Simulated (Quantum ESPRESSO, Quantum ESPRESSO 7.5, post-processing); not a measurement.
# Cl-SiSi-Cl chair, 1 layer, stepped through the field along the normal

Wanted: a table for Cl-SiSi-Cl chair, 1 layer against the field along the normal, and what can be fitted to it.

Main program and level: Quantum ESPRESSO 7.5; plane-wave DFT, PBE, GBRV ultrasoft pseudopotentials (geometry by pw.x at PBE-D3(BJ), GBRV ultrasoft).

Report form: the programs' logs are mostly left out.

**1. The structure**

The cell holds 4 atoms: 2 Cl and 2 Si. Cell: a = 3.663 Å, b = 3.663 Å, c = 22.000 Å, α = 90.0°, β = 90.0°, γ = 120.0°. Vacuum lies along c.

Set-up: Cell and atoms are relaxed without a field with a D3(BJ) correction and then held. Sawtooth field with dipole correction, 17 Å of vacuum in the starting cell, Fermi-Dirac smearing of 0.002 Ry; bands along a path at each field.

Members -0.05, 0.1, -0.1, 0.2, -0.2, 0.3 and -0.3 took the same steps and show in the table alone.

This sheet is a model structure: its symmetry is held, and its stability is not tested here.

**2. Variable-cell relaxation of the reference**

What the set-up leaves free in this member is relaxed.

Contents of ref.relax.in:

```
&control
  prefix = 'ref.relax'
  outdir = './out'
  pseudo_dir = './pseudo'
  nstep = 80
  forc_conv_thr = 0.0004
  calculation = 'vc-relax'
  etot_conv_thr = 1e-06
/
&system
  ibrav = 0
  nat = 4
  ntyp = 2
  ecutwfc = 50
  ecutrho = 250
  vdw_corr = 'grimme-d3'
  dftd3_version = 4
  occupations = 'smearing'
  smearing = 'fd'
  degauss = 0.004
/
&electrons
  conv_thr = 1e-09
  mixing_beta = 0.4
  electron_maxstep = 120
  mixing_mode = 'plain'
/
&ions
/
&cell
  cell_dofree = '2Dxy'
  press_conv_thr = 0.3
/
ATOMIC_SPECIES
  Cl  35.4500  cl_pbe_v1.4.uspp.F.UPF
  Si  28.0850  si_pbe_v1.uspp.F.UPF
CELL_PARAMETERS angstrom
  3.66300000000000 0.00000000000000 0.00000000000000
  -1.83150000000000 3.17225105406240 0.00000000000000
  0.00000000000000 0.00000000000000 22.00000000000000
ATOMIC_POSITIONS crystal
  Cl  0.666666666700 0.333333333300 0.386363636364
  Si  0.666666666700 0.333333333300 0.483181818182
  Si  0.333333333300 0.666666666700 0.516818181818
  Cl  0.333333333300 0.666666666700 0.613636363636
K_POINTS automatic
  12 12 1 0 0 0
```

Run with:

```sh
OMP_NUM_THREADS=1 mpirun -n 4 pw.x -nk 4 -in ref.relax.in > ref.relax.out
```

Run time: 5.8 min. Hardware: 4 MPI ranks of Intel Xeon Platinum 8375C at 2.90GHz (Ice Lake), shared host; peak memory 0.91 GiB; 22 min of CPU time.

Step by step:

```csv
step,energy less that of the first step (eV),largest force (eV/Å),volume (Å³)
1,0.0000,1.6185,255.64
2,-0.1391,0.3509,258.44
3,-0.1874,0.4619,262.23
4,-0.2313,0.7142,267.12
5,-0.2756,0.6929,272.55
6,-0.3229,0.4684,280.81
7,-0.3411,0.1672,288.42
8,-0.3430,0.1341,289.38
9,-0.3454,0.1019,289.89
10,-0.3463,0.0429,289.49
11,-0.3464,0.0186,289.13
12,-0.3464,0.0036,289.05
13,-0.3474,0.0037,289.05
```

```csv
cell as run,before,after,change
a (Å),3.663,3.895,+6.3 %
b (Å),3.663,3.895,+6.3 %
```

The atoms that moved most (Å, along periodic axes as changes of fractional coordinates times the final cell, across vacuum about the mean position):

```
atom     dx     dy      dz  length
 Cl1  0.000  0.000   0.060   0.060
 Cl4  0.000  0.000  -0.060   0.060
```

Final coordinates:

```cif
data_structure
_symmetry_space_group_name_H-M 'P 1'
_symmetry_Int_Tables_number 1
_cell_length_a 3.8950
_cell_length_b 3.8950
_cell_length_c 22.0000
_cell_angle_alpha 90.000
_cell_angle_beta 90.000
_cell_angle_gamma 120.000
_cell_volume 289.05
loop_
_atom_site_label
_atom_site_type_symbol
_atom_site_fract_x
_atom_site_fract_y
_atom_site_fract_z
_atom_site_occupancy
Cl1 Cl 0.66667 0.33333 0.38909 1
Si2 Si 0.66667 0.33333 0.48340 1
Si3 Si 0.33333 0.66667 0.51660 1
Cl4 Cl 0.33333 0.66667 0.61091 1
```

 The last row is no step: it is a fresh SCF in the final cell with a new plane-wave basis, -1 meV from the row before.

Read from the output:

| Item | Value |
| --- | --- |
| free energy | -1170.4170 eV |
| Fermi energy | -2.023 eV |

**3. SCF with pw.x, 0 V/Å**

The self-consistent run of this member.

Level of this step: plane-wave DFT, PBE, GBRV ultrasoft pseudopotentials (Quantum ESPRESSO 7.5).

Contents of m0.scf.in:

```
&control
  prefix = 'm0.scf'
  outdir = './out'
  pseudo_dir = './pseudo'
  calculation = 'scf'
  tprnfor = .true.
  tefield = .true.
  dipfield = .true.
/
&system
  ibrav = 0
  nat = 4
  ntyp = 2
  ecutwfc = 40
  ecutrho = 200
  occupations = 'smearing'
  smearing = 'fd'
  degauss = 0.002
  edir = 3
  emaxpos = 0.97
  eopreg = 0.04
  eamp = 0.0
  nbnd = 17
/
&electrons
  conv_thr = 1e-09
  mixing_beta = 0.4
  electron_maxstep = 120
  mixing_mode = 'plain'
/
ATOMIC_SPECIES
  Cl  35.4500  cl_pbe_v1.4.uspp.F.UPF
  Si  28.0850  si_pbe_v1.uspp.F.UPF
CELL_PARAMETERS angstrom
  3.89499389800000 0.00000000000000 0.00000000000000
  -1.94749694900000 3.37316366300000 0.00000000000000
  0.00000000000000 0.00000000000000 22.00000000000000
ATOMIC_POSITIONS crystal
  Cl  0.666666666700 0.333333333300 0.389089221700
  Si  0.666666666700 0.333333333300 0.483397378800
  Si  0.333333333300 0.666666666700 0.516602621200
  Cl  0.333333333300 0.666666666700 0.610910778300
K_POINTS automatic
  12 12 1 0 0 0
```

Run with:

```sh
OMP_NUM_THREADS=1 mpirun -n 4 pw.x -nk 4 -in m0.scf.in > m0.scf.out
```

Wall time 66 s (4 MPI ranks); peak memory 0.77 GiB; 4.2 min of CPU time.

This step gave:

```
free energy                          : -1169.7323 eV
Fermi energy                         : -2.006 eV
dipole along the normal              : 0 e·Å
valence top, on the run's zero       : -2.690 eV
conduction bottom, on the run's zero : -1.411 eV
gap by band count                    : 1.279 eV
```

**4. Potential by pp.x, 0 V/Å**

plot_num = 11 writes the bare and Hartree potential, from which vacuum levels or, in a crystal, the mean potential are read.

Contents of m0.pot.in:

```
&inputpp
  prefix = 'm0.scf'
  outdir = './out'
  filplot = 'm0.pot.dat'
  plot_num = 11
/
```

Run with:

```sh
OMP_NUM_THREADS=1 mpirun -n 4 pp.x -in m0.pot.in > m0.pot.out
```

Elapsed: 1.8 s, on 4 MPI ranks; peak memory 0.12 GiB; 6.4 s of CPU time.

This step gave:

| Property | Result |
| --- | --- |
| slope of the potential above | 9.57e-6 eV/Å |
| upper vacuum line continued to the top atoms, over the valence top | 5.799 eV |
| slope of the potential below | -8.14e-6 eV/Å |
| lower vacuum line continued to the bottom atoms, over the valence top | 5.799 eV |
| vacuum level at the upper face over the valence top of the mesh | 5.799 eV |
| vacuum level at the lower face over the valence top of the mesh | 5.799 eV |

Electrostatic potential energy of an electron, with the sawtooth; zero at the highest filled level of the SCF mesh. Potential energy, planar mean against z:

```csv
z (Å),"potential energy, planar mean (eV)"
0,5.80
1,5.80
2,5.80
3,5.80
4,5.80
5,5.80
6,5.80
7,5.67
8,1.14
9,-1.75
10,-1.50
11,-11.1
12,-1.50
13,-1.75
14,1.14
15,5.67
16,5.79
17,5.80
18,5.80
19,5.80
20,5.80
21,5.80
```

**5. Bands along a path, 0 V/Å**

Bands along a path place the edges.

m0.bands.in, as its differences from the input of step 3:

```diff
@@ -1,7 +1,6 @@
 &control
-  prefix = 'm0.scf'
+  prefix = 'm0.bands'
   outdir = './out'
   pseudo_dir = './pseudo'
-  calculation = 'scf'
-  tprnfor = .true.
+  calculation = 'bands'
   tefield = .true.
@@ -25,6 +24,6 @@
 &electrons
-  conv_thr = 1e-09
+  conv_thr = 1e-07
   mixing_beta = 0.4
   electron_maxstep = 120
-  mixing_mode = 'plain'
+  mixing_mode = 'local-TF'
 /
@@ -42,3 +41,7 @@
   Cl  0.333333333300 0.666666666700 0.610910778300
-K_POINTS automatic
-  12 12 1 0 0 0
+K_POINTS crystal_b
+4
+  0.0000000000 0.0000000000 0.0000000000 10
+  0.5000000000 0.0000000000 0.0000000000 10
+  0.3333333333 0.3333333333 0.0000000000 10
+  0.0000000000 0.0000000000 0.0000000000 1
```

Run with:

```sh
cp -r out/m0.scf.save out/m0.bands.save
cp out/m0.scf.xml out/m0.bands.xml
OMP_NUM_THREADS=1 mpirun -n 4 pw.x -nk 4 -in m0.bands.in > m0.bands.out
```

Wall time 23 s (4 MPI ranks); peak memory 0.39 GiB.

Band numbers count within the set of bands kept for display. Electronic bands along the path, in eV, zero at the highest filled level of the SCF mesh; v1 is the highest filled band, c1 the lowest empty one:

```
  point     v4     v3     v2     v1    c1    c2    c3    c4
      Γ  -2.41  -2.41   0.00   0.00  1.28  3.31  3.53  3.53
halfway  -2.92  -2.54  -1.94  -0.59  2.01  2.92  5.14  5.43
      M  -3.22  -2.84  -2.68  -0.94  1.64  3.50  3.87  6.48
halfway  -3.26  -2.77  -2.76  -1.58  3.22  3.74  3.99  5.58
      K  -3.35  -2.75  -2.75  -2.01  3.98  3.98  4.93  6.23
halfway  -2.84  -2.77  -2.03  -1.07  2.61  3.80  4.18  5.17
      Γ  -2.41  -2.41   0.00   0.00  1.28  3.31  3.53  3.53
```

Along this path the valence top lies at Γ and the conduction bottom at Γ.

**6. Ground state, 0.05 V/Å**

m1.scf.in, as its differences from the input of step 3:

```diff
@@ -1,3 +1,3 @@
 &control
-  prefix = 'm0.scf'
+  prefix = 'm1.scf'
   outdir = './out'
@@ -21,3 +21,3 @@
   eopreg = 0.04
-  eamp = 0.0
+  eamp = 0.00097235
   nbnd = 17
@@ -29,2 +29,3 @@
   mixing_mode = 'plain'
+  startingpot = 'file'
 /
```

Run with:

```sh
cp -r out/m0.scf.save out/m1.scf.save
OMP_NUM_THREADS=1 mpirun -n 4 pw.x -nk 4 -in m1.scf.in > m1.scf.out
```

Elapsed: 64 s, on 4 MPI ranks; peak memory 0.76 GiB; 4.1 min of CPU time.

Numbers from this step:

```
free energy                          : -1169.7328 eV
Fermi energy                         : -2.007 eV
dipole along the normal              : 0.02044 e·Å
valence top, on the run's zero       : -2.682 eV
conduction bottom, on the run's zero : -1.403 eV
```

**7. SCF with pw.x, 0.4 V/Å**

m9.scf.in, as its differences from the input of step 6:

```diff
@@ -1,3 +1,3 @@
 &control
-  prefix = 'm1.scf'
+  prefix = 'm9.scf'
   outdir = './out'
@@ -21,3 +21,3 @@
   eopreg = 0.04
-  eamp = 0.00097235
+  eamp = 0.00777876
   nbnd = 17
```

Run with:

```sh
cp -r out/m0.scf.save out/m9.scf.save
OMP_NUM_THREADS=1 mpirun -n 4 pw.x -nk 4 -in m9.scf.in > m9.scf.out
```

Wall time 91 s (4 MPI ranks); peak memory 0.77 GiB; 5.6 min of CPU time.

Numbers from this step:

* free energy: -1169.7650 eV
* Fermi energy: -1.988 eV
* dipole along the normal: 0.1637 e·Å
* valence top, on the run's zero: -2.627 eV
* conduction bottom, on the run's zero: -1.351 eV
* gap by band count: 1.275 eV

**8. Ground state, -0.4 V/Å**

m10.scf.in, as its differences from the input of step 7:

```diff
@@ -1,3 +1,3 @@
 &control
-  prefix = 'm9.scf'
+  prefix = 'm10.scf'
   outdir = './out'
@@ -21,3 +21,3 @@
   eopreg = 0.04
-  eamp = 0.00777876
+  eamp = -0.00777876
   nbnd = 17
```

Run with:

```sh
cp -r out/m0.scf.save out/m10.scf.save
OMP_NUM_THREADS=1 mpirun -n 4 pw.x -nk 4 -in m10.scf.in > m10.scf.out
```

Wall time 72 s (4 MPI ranks); peak memory 0.59 GiB.

This step gave:

| Property | Result |
| --- | --- |
| Fermi energy | -2.224 eV |
| dipole along the normal | -0.1637 e·Å |
| valence top, on the run's zero | -2.757 eV |
| conduction bottom, on the run's zero | -1.482 eV |

**9. The series side by side**

The series in one table, energies over the lowest:

| the field along the normal | dipole (e Å) | gap along the path (eV) | upper vacuum line at the top atoms, over the zero (eV) | lower vacuum line at the bottom atoms, over the zero (eV) | energy (eV) |
| --- | --- | --- | --- | --- | --- |
| -0.4 V/Å | -0.1637 | 1.275 | 5.954 | 5.652 | 0.0000 |
| -0.3 V/Å | -0.1228 | 1.277 | 5.914 | 5.688 | 0.0143 |
| -0.2 V/Å | -0.0818 | 1.278 | 5.875 | 5.725 | 0.0245 |
| -0.1 V/Å | -0.04089 | 1.279 | 5.837 | 5.762 | 0.0307 |
| -0.05 V/Å | -0.02044 | 1.279 | 5.818 | 5.78 | 0.0322 |
| 0 V/Å | 0 | 1.279 | 5.799 | 5.799 | 0.0327 |
| 0.05 V/Å | 0.02044 | 1.279 | 5.78 | 5.818 | 0.0322 |
| 0.1 V/Å | 0.04089 | 1.279 | 5.762 | 5.837 | 0.0307 |
| 0.2 V/Å | 0.0818 | 1.278 | 5.725 | 5.875 | 0.0245 |
| 0.3 V/Å | 0.1228 | 1.277 | 5.688 | 5.914 | 0.0143 |
| 0.4 V/Å | 0.1637 | 1.275 | 5.652 | 5.954 | 0.0000 |

**10. By hand**

4πα/A = 180.95 × 0.4089 e Å²/V / 13.138 Å² = 5.63 Å.

In linear response the energy changes by −(p₀ + p)E/2: at 0.2 V/Å, −(0.0000 + 0.0818) × 0.2/2 = -0.0082 eV; the runs give -0.0082 eV.

**11. Outcome**

- 4πα/A from the weak fields: 5.63 Å
- gap along the path, at -0.4 V/Å and at 0.4 V/Å: 1.28, 1.28 eV
- upper vacuum line at the top atoms, over the zero, at -0.4 V/Å and at 0.4 V/Å: 5.95, 5.65 eV
- lower vacuum line at the bottom atoms, over the zero, at -0.4 V/Å and at 0.4 V/Å: 5.65, 5.95 eV

The series holds 11 members; 4πα/A from the weak fields: 5.63 Å (PBE, GBRV ultrasoft). The strongest fields leave the weak-field line by 0.1 % of the induced dipole. From -0.4 V/Å to 0.4 V/Å the gap along the path stays within 0.003 eV. From -0.4 V/Å to 0.4 V/Å the upper vacuum line at the top atoms, over the zero falls from 5.95 to 5.65 eV. From -0.4 V/Å to 0.4 V/Å the lower vacuum line at the bottom atoms, over the zero rises from 5.65 to 5.95 eV. Ions are held; semilocal gaps are too small; in strong fields empty levels can belong to the vacuum.

[Logs are printed without paths, hosts, clocks, repeated set-up lines and the standing remarks that a program may print on its own settings, such as how far it seeks lower states.]

[Hosts, paths, dates, database ids (printed as entryN), source tags and the programs' standing remarks are cut or masked in the printed files.]

[Maps of the electrostatic potential energy from the unnamed code leave out the sawtooth potential of an applied field or a dipole correction, so their vacuum need not be flat; planar profiles and work functions include it.]
